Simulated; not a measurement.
# 1T-SnBr2 monolayer in a perpendicular field

Wanted: the out-of-plane response of the 1T-SnBr2 monolayer. A positive field points along +c.

Method: plane-wave DFT, PBE-D3(BJ), built-in PAW.

Most raw output is cut from this account.

### Step 1. The structure

The cell holds 3 atoms: 2 Br and 1 Sn. Its edges and angles: a = 3.534 Å, b = 3.534 Å, c = 37.027 Å, α = 90.0°, β = 90.0°, γ = 120.0°. Vacuum lies along c.

### Step 2. Relaxing the slab

The starting cell is a guess, so the in-plane lattice and the atoms are relaxed first, with the slab cut off from its images along the normal.

Input file input.yaml:

```yaml
crystal:
  lattice:
    - [3.534353, 0.0, 0.0]
    - [-1.7671765, 3.0608394839, 0.0]
    - [0.0, 0.0, 37.026718713]
  atoms:
    - { symbol: Br, position: [0.6666666667, 0.3333333333, 0.4591279106] }
    - { symbol: Sn, position: [0.0, 0.0, 0.5] }
    - { symbol: Br, position: [0.3333333333, 0.6666666667, 0.5408720894] }
  periodic: [true, true, false]
kpoints:
  mp_grid: { grid: [12, 12, 1] }
hamiltonian:
  xc: pbe
  dispersion: d3bj
scf:
  occupations: { method: fermi_dirac, width: 0.05 }
  convergence: { dr2_threshold: 1.0e-09 }
relax:
  f_tol: 0.004
  max_steps: 90
  cell: {}
output:
  write_potential: true
  write_density: true
  volumetric_format: npy
```

Launch:

```console
$ dft run input.yaml --threads 2 --pin off --max-ram 3072MiB --backend cpu --events-out ev --progress --plain --runs-dir out
```

Run time: 66 s. Hardware: 2 threads of Arm Neoverse V2, shared host; peak memory 0.73 GiB.

Step by step:

```tsv
step	energy less that of the first step (eV)	largest force component (eV/Å)	volume (Å³)
1	0.0000	5.5915	400.56
2	-2.0873	3.1384	411.18
3	-3.3802	0.7768	441.11
4	-3.7227	0.2080	483.01
5	-3.8778	0.0373	526.94
6	-3.9156	0.0988	563.34
7	-3.9172	0.0599	565.24
8	-3.9181	0.0034	565.68
9*	-3.9530	0.0055	565.68
10	-3.9630	0.0027	582.50
11	-3.9646	0.0011	592.96
12*	-3.9651	0.0012	592.96
```

Relaxation steps marked * repeat the geometry before them on a plane-wave basis chosen anew for their cell, so energy and pressure can jump there.

Forces are held to the 12 operations that the run works with; a distortion that breaks them can't arise in this run.

```tsv
cell as run	before	after	change
a (Å)	3.534	4.300	+21.7 %
b (Å)	3.534	4.300	+21.7 %
```

The atoms that moved most (Å, along periodic axes as changes of fractional coordinates times the final cell, across vacuum about the mean position):

```tsv
atom	dx	dy	dz	length
Br1	0.000	0.000	-0.185	0.185
Br3	0.000	0.000	0.185	0.185
```

Final coordinates:

```xyz
3
Lattice="4.3002 0.0000 0.0000 -2.1501 3.7241 0.0000 0.0000 0.0000 37.0267" Properties=species:S:1:pos:R:3
Br    2.1501    1.2414   16.8147
Sn    0.0000    0.0000   18.5134
Br    0.0000    2.4827   20.2120
```

Numbers from this step:

```yaml
gap_on_the_k_mesh: 2.271 eV
```

The lattice constant a goes from 3.534 to 4.300 Å.

### Step 3. Single point, field 0

A sawtooth potential applies the field, turning back in the middle of the vacuum. With the dipole correction the typed value is the field outside the slab. The induced dipole is small, so the SCF threshold is tight.

The cell differs from the one that the last finished run ended in (c 37.027 → 21.397 Å).

Input file input.yaml:

```yaml
crystal:
  lattice:
    - [4.3002095781, 0.0, 0.0]
    - [-2.1501047891, 3.7240907363, 0.0]
    - [0.0, 0.0, 21.3973417778]
  atoms:
    - { symbol: Br, position: [0.6666666667, 0.3333333333, 0.4206129945] }
    - { symbol: Sn, position: [0.0, 0.0, 0.5] }
    - { symbol: Br, position: [0.3333333333, 0.6666666667, 0.5793870055] }
kpoints:
  mp_grid: { grid: [18, 18, 1] }
  band_path:
    path: [[0, 0, 0], [0.5, 0, 0], [0.33333333, 0.33333333, 0], [0, 0, 0]]
    npoints: 16
hamiltonian:
  xc: pbe
  dispersion: d3bj
scf:
  occupations: { method: fermi_dirac, width: 0.02585 }
  convergence: { dr2_threshold: 1.0e-10 }
efield:
  axis: 3
  dipole_correction: true
  ramp_position: 0.97
  ramp_width: 0.06
  amplitude: 0
output:
  dos: { projected: true, e_range: [-6, 5] }
  write_potential: true
  write_density: true
  volumetric_format: npy
  elf: true
```

It took 21 s on 2 threads; peak memory 0.62 GiB.

This step gave:

* dipole along the normal: 9.27e-7 e·Å
* gap along the path: 2.271 eV
* smallest direct gap along the path: 2.710 eV
* ionisation energy, upper face: 6.478 eV
* electron affinity, upper face: 4.207 eV
* gap, the smaller of path and mesh: 2.271 eV

Running mean over a fixed 2.5 Å (it still follows the layers) of the planar mean; the ramp of the sawtooth is left out. Table of electron's electrostatic potential energy less the Fermi level by z:

```tsv
z (Å)	electron's electrostatic potential energy less the Fermi level (eV)
3.0	5.29
3.5	5.29
4.0	5.29
4.5	5.29
5.0	5.29
5.5	5.29
6.0	5.28
6.5	5.20
7.0	4.86
7.5	3.43
8.0	1.19
8.5	-0.595
9.0	-1.99
9.5	-2.93
10.0	-2.90
10.5	-2.15
11.0	-2.29
11.5	-2.99
12.0	-2.80
12.5	-1.72
13.0	-0.290
13.5	1.66
14.0	3.83
14.5	4.98
15.0	5.23
15.5	5.28
16.0	5.29
16.5	5.29
17.0	5.29
17.5	5.29
18.0	5.29
```

The density of states has structure finer than the step of the table below, so its rows give means over 0.25 eV, whole bins alone (the curve runs from -6 to 3.07 eV). Peaks (eV: height): -3.550: 8.21, -2.750: 21.1, -2.640: 33.7, -1.230: 12.2, 2.790: 5.45.

Density of states against energy, zero at the Fermi level of the run, which the smearing sets inside the gap; means over each step:

```tsv
energy (eV)	density of states (states/eV a cell)
-5.00	0
-4.75	0.235
-4.50	2.80
-4.25	2.80
-4.00	2.53
-3.75	3.79
-3.50	5.70
-3.25	2.85
-3.00	3.10
-2.75	13.5
-2.50	2.73
-2.25	0
-2.00	0
-1.75	5.3e-4
-1.50	2.31
-1.25	5.36
-1.00	0
-0.75	0
-0.50	0
-0.25	0
0.00	0
0.25	0
0.50	0
0.75	0
1.00	0.0131
1.25	0.257
1.50	0.358
1.75	0.972
2.00	2.92
2.25	2.08
2.50	3.35
2.75	4.23
```

Projected DOS per atom over height of the atomic layer and energy from the Fermi level. Layers: Br Sn Br from below.

Ten even steps from '0' (0.00 states/eV) to '9' (3.28 states/eV), each cell a mean:
```
191
161
050
010
000
000
000
000
000
000
434
000
000
707
909
414
525
222
212
000
000
000
```
Columns: height of the atomic layer (Å) from 9 to 12.4; rows upwards: energy from the Fermi level (eV) from -5.96 to 3.04.

Electronic bands along the path, in eV, zero at the Fermi level of the run, which the smearing sets inside the gap:

```tsv
point	band 11	band 12	band 13	band 14	band 15	band 16	band 17	band 18
Γ	-2.74	-2.61	-2.61	-1.62	1.09	2.58	2.58	4.75
halfway	-3.23	-2.75	-2.57	-1.26	1.82	2.75	2.94	5.29
M	-3.54	-2.73	-2.66	-1.62	1.93	3.14	3.32	5.00
halfway	-3.66	-2.81	-2.71	-1.34	2.36	2.94	3.36	5.52
K	-3.94	-2.79	-2.79	-1.18	2.76	2.76	3.45	6.57
halfway	-3.12	-2.84	-2.64	-1.19	2.33	2.39	3.07	5.58
Γ	-2.74	-2.61	-2.61	-1.62	1.09	2.58	2.58	4.75
```

Electrostatic potential energy in the ca plane at fractional y = 0.000, with atoms of Sn within 0.2 Å of it. With pseudopotentials it is smooth inside the atoms' cores, unlike the true potential.

Values in units of 1e0 eV, 6 rows by 16 columns, each cell a mean:
```
 3.0  3.0  3.0  3.0  2.9  2.8  2.2 -2.5 -9.1 -9.1 -2.5  2.2  2.8  2.9  3.0  3.0
 3.0  3.0  3.0  3.0  2.9  2.8  2.1 -0.1 -6.5 -6.5 -0.1  2.1  2.8  2.9  3.0  3.0
 3.0  3.0  3.0  3.0  3.0  2.8  1.3 -0.7  0.1  0.1 -0.7  1.3  2.8  3.0  3.0  3.0
 3.0  3.0  3.0  3.0  2.9  2.8  1.5 -0.4 -0.6 -0.6 -0.4  1.5  2.8  2.9  3.0  3.0
 3.0  3.0  3.0  3.0  2.9  2.8  2.2 -0.5 -9.5 -9.5 -0.5  2.2  2.8  2.9  3.0  3.0
 3.0  3.0  3.0  3.0  2.9  2.8  2.1 -3.2 -6.6 -6.6 -3.2  2.1  2.8  2.9  3.0  3.0
```
Columns run along c (16.0 Å, from fractional 0.09 to 0.83 of the cell; values clipped at the 3rd and 97th percentile), rows up along a (4.3 Å). Atoms in or near the plane, at fractional coordinates: Sn at (0.50, 0.00).

ELF in the ca plane at fractional y = 0.000, with atoms of Sn within 0.2 Å of it. It is the smooth field of the valence electrons, not physical close to the nuclei.

Ten even steps from '0' (0.00) to '9' (0.76), each cell a mean:
```
00000000000000000000244100343100000000000000
00000000000000000000134433432100000000000000
00000000000000001233323444322333100000000000
00000000000000013577752222236776421000000000
00000000000000125799984101269998631000000000
00000000000000125799985101379998641000000000
00000000000000024689863111257987531000000000
00000000000000012455532333224554310000000000
00000000000000000111123444432111000000000000
00000000000000000000134312442100000000000000
00000000000000000000244100243100000000000000
```
Columns run along c (16.0 Å, from fractional 0.09 to 0.83 of the cell), rows up along a (4.3 Å). Atoms in or near the plane, at fractional coordinates: Sn at (0.50, 0.00).

Valence density in the ca plane at fractional y = 0.000, with atoms of Sn within 0.2 Å of it. It is the smooth field of the valence electrons, not physical close to the nuclei.

Values in units of 1e0 e/Å³, 6 rows by 16 columns, each cell a mean:
```
0.0 0.0 0.0 0.0 0.0 0.0 0.0 0.1 3.1 3.1 0.1 0.0 0.0 0.0 0.0 0.0
0.0 0.0 0.0 0.0 0.0 0.0 0.0 0.1 0.3 0.3 0.1 0.0 0.0 0.0 0.0 0.0
0.0 0.0 0.0 0.0 0.0 0.0 0.1 0.2 0.1 0.1 0.2 0.1 0.0 0.0 0.0 0.0
0.0 0.0 0.0 0.0 0.0 0.0 0.1 0.2 0.1 0.1 0.2 0.1 0.0 0.0 0.0 0.0
0.0 0.0 0.0 0.0 0.0 0.0 0.0 0.1 0.5 0.5 0.1 0.0 0.0 0.0 0.0 0.0
0.0 0.0 0.0 0.0 0.0 0.0 0.0 0.1 4.7 4.7 0.1 0.0 0.0 0.0 0.0 0.0
```
Columns run along c (16.0 Å, from fractional 0.09 to 0.83 of the cell), rows up along a (4.3 Å). Atoms in or near the plane, at fractional coordinates: Sn at (0.50, 0.00).

The gap is 2.27 eV, with the valence edge 6.48 eV and the conduction edge 4.21 eV under the upper vacuum level.

### Step 4. Atoms held, field 0.1 V/Å

input.yaml, as its differences from that of step 3:

```diff
@@ -25,5 +25,4 @@
   ramp_width: 0.06
-  amplitude: 0
+  amplitude: 0.1
 output:
-  dos: { projected: true, e_range: [-6, 5] }
   write_potential: true
@@ -31,2 +30 @@
   volumetric_format: npy
-  elf: true
```

The job ended after 21 s (2 threads; peak memory 0.6 GiB).

The dipole is 0.0432 e·Å, and the gap 2.271 eV.

### Step 5. Atoms held, field -0.1 V/Å

input.yaml, as its differences from that of step 4:

```diff
@@ -25,3 +25,3 @@
   ramp_width: 0.06
-  amplitude: 0.1
+  amplitude: -0.1
 output:
```

Wall time 21 s (2 threads); peak memory 0.61 GiB.

The dipole is -0.0432 e·Å, and the gap 2.271 eV.

### Step 6. Response, atoms held

This step: plane-wave DFT, PBE-D3(BJ), built-in PAW; response to a field along the normal, atoms held.

The dipoles give the slope, and the difference of two potentials shows where the field is screened.

This step gave:

```yaml
equivalent_conductor_thickness_p_eps_0ae: 4.876 Å
distance_between_the_outer_atoms: 3.397 Å
```

The dipole of the cell by applied field:

```tsv
applied field (V/Å)	dipole of the cell (e·Å)
-0.1000	-0.0432
0.0000	9.3e-7
0.1000	0.0432
```

Local field over the applied field, running mean. From the potentials at -0.1 and 0.1 V/Å; running mean over 2.5 Å. Table of local field over applied field by z:

```tsv
z (Å)	local field over applied field
4.5	0.999
5.0	0.998
5.5	0.993
6.0	0.978
6.5	0.939
7.0	0.853
7.5	0.717
8.0	0.556
8.5	0.390
9.0	0.246
9.5	0.154
10.0	0.113
10.5	0.0946
11.0	0.0967
11.5	0.119
12.0	0.168
12.5	0.272
13.0	0.423
13.5	0.590
14.0	0.748
14.5	0.875
15.0	0.951
15.5	0.983
16.0	0.995
16.5	0.998
17.0	1.000
```

Electrons, planar mean, per unit field. Table of induced electron density by z:

```tsv
z (Å)	induced electron density (e/Å³ per V/Å)
4.01	6.4e-7
4.31	1.4e-6
4.75	4.3e-6
5.05	9.1e-6
5.50	2.8e-5
5.80	5.7e-5
6.24	1.6e-4
6.54	3.1e-4
6.84	5.8e-4
7.28	0.00137
7.58	0.00221
8.02	0.00327
8.32	0.00284
8.77	0.00140
9.06	9.7e-4
9.36	7.3e-4
9.81	6.7e-5
10.10	-3.3e-4
10.55	-2.5e-4
10.85	2.5e-4
11.29	3.3e-4
11.59	-6.7e-5
12.04	-7.3e-4
12.33	-9.7e-4
12.63	-0.00140
13.08	-0.00284
13.37	-0.00327
13.82	-0.00221
14.12	-0.00137
14.56	-5.8e-4
14.86	-3.1e-4
15.16	-1.6e-4
15.60	-5.7e-5
15.90	-2.8e-5
16.35	-9.1e-6
16.64	-4.3e-6
17.09	-1.4e-6
17.39	-6.4e-7
```

The smaller of the gaps on the path and on the k-mesh, counted as 0 under 0.03 eV. The gap stays at 2.27 eV for applied field from -0.1 to 0.1 V/Å.

By hand: between -0.1 and 0.1 V/Å the dipole changes by 0.08631 e·Å, a slope of 0.4315 e·Å²/V. A perfect conductor of thickness t has p = ε₀AEt, so t = 180.95 × 0.4315 / 16.014 = 4.88 Å (e/ε₀ = 180.95 V·Å, A in Å²).

The induced dipole is that of a conductor 4.88 Å thick.

### Step 7. Outcome

```
gap without field                          : 2.27 eV
ionisation energy, upper face              : 6.48 eV
electron affinity, upper face              : 4.21 eV
equivalent conductor thickness, atoms held : 4.88 Å
```

What this shows: The induced dipole equals that of a perfect conductor 4.88 Å thick, while the outer atoms lie 3.40 Å apart; an out-of-plane ε follows only once a thickness t is chosen, by 1 − 1/ε = 4.88 Å / t. The gap stays within 0.01 eV of 2.27 eV over the fields run, up to 0.1 V/Å in size. Semilocal functionals give gaps that are too small, and excitons are not included. Spin-orbit coupling is left out, which matters for the bands of elements this heavy.

[Logs are printed without paths, hosts, clocks, repeated set-up lines and the standing remarks that a program may print on its own settings, such as how far it seeks lower states.]

[Hosts, paths, dates, database ids (printed as entryN), source tags and the programs' standing remarks are cut or masked in the printed files.]

[Maps of the electrostatic potential energy from the program leave out the sawtooth potential of an applied field or a dipole correction, so their vacuum need not be flat; planar profiles and work functions include it.]

[The density of states shown here was stored with 400 of the rows of the run's finer table, so its peaks can read low, often by over a quarter, or be missed, and its means over a window can be off by a tenth or more.]
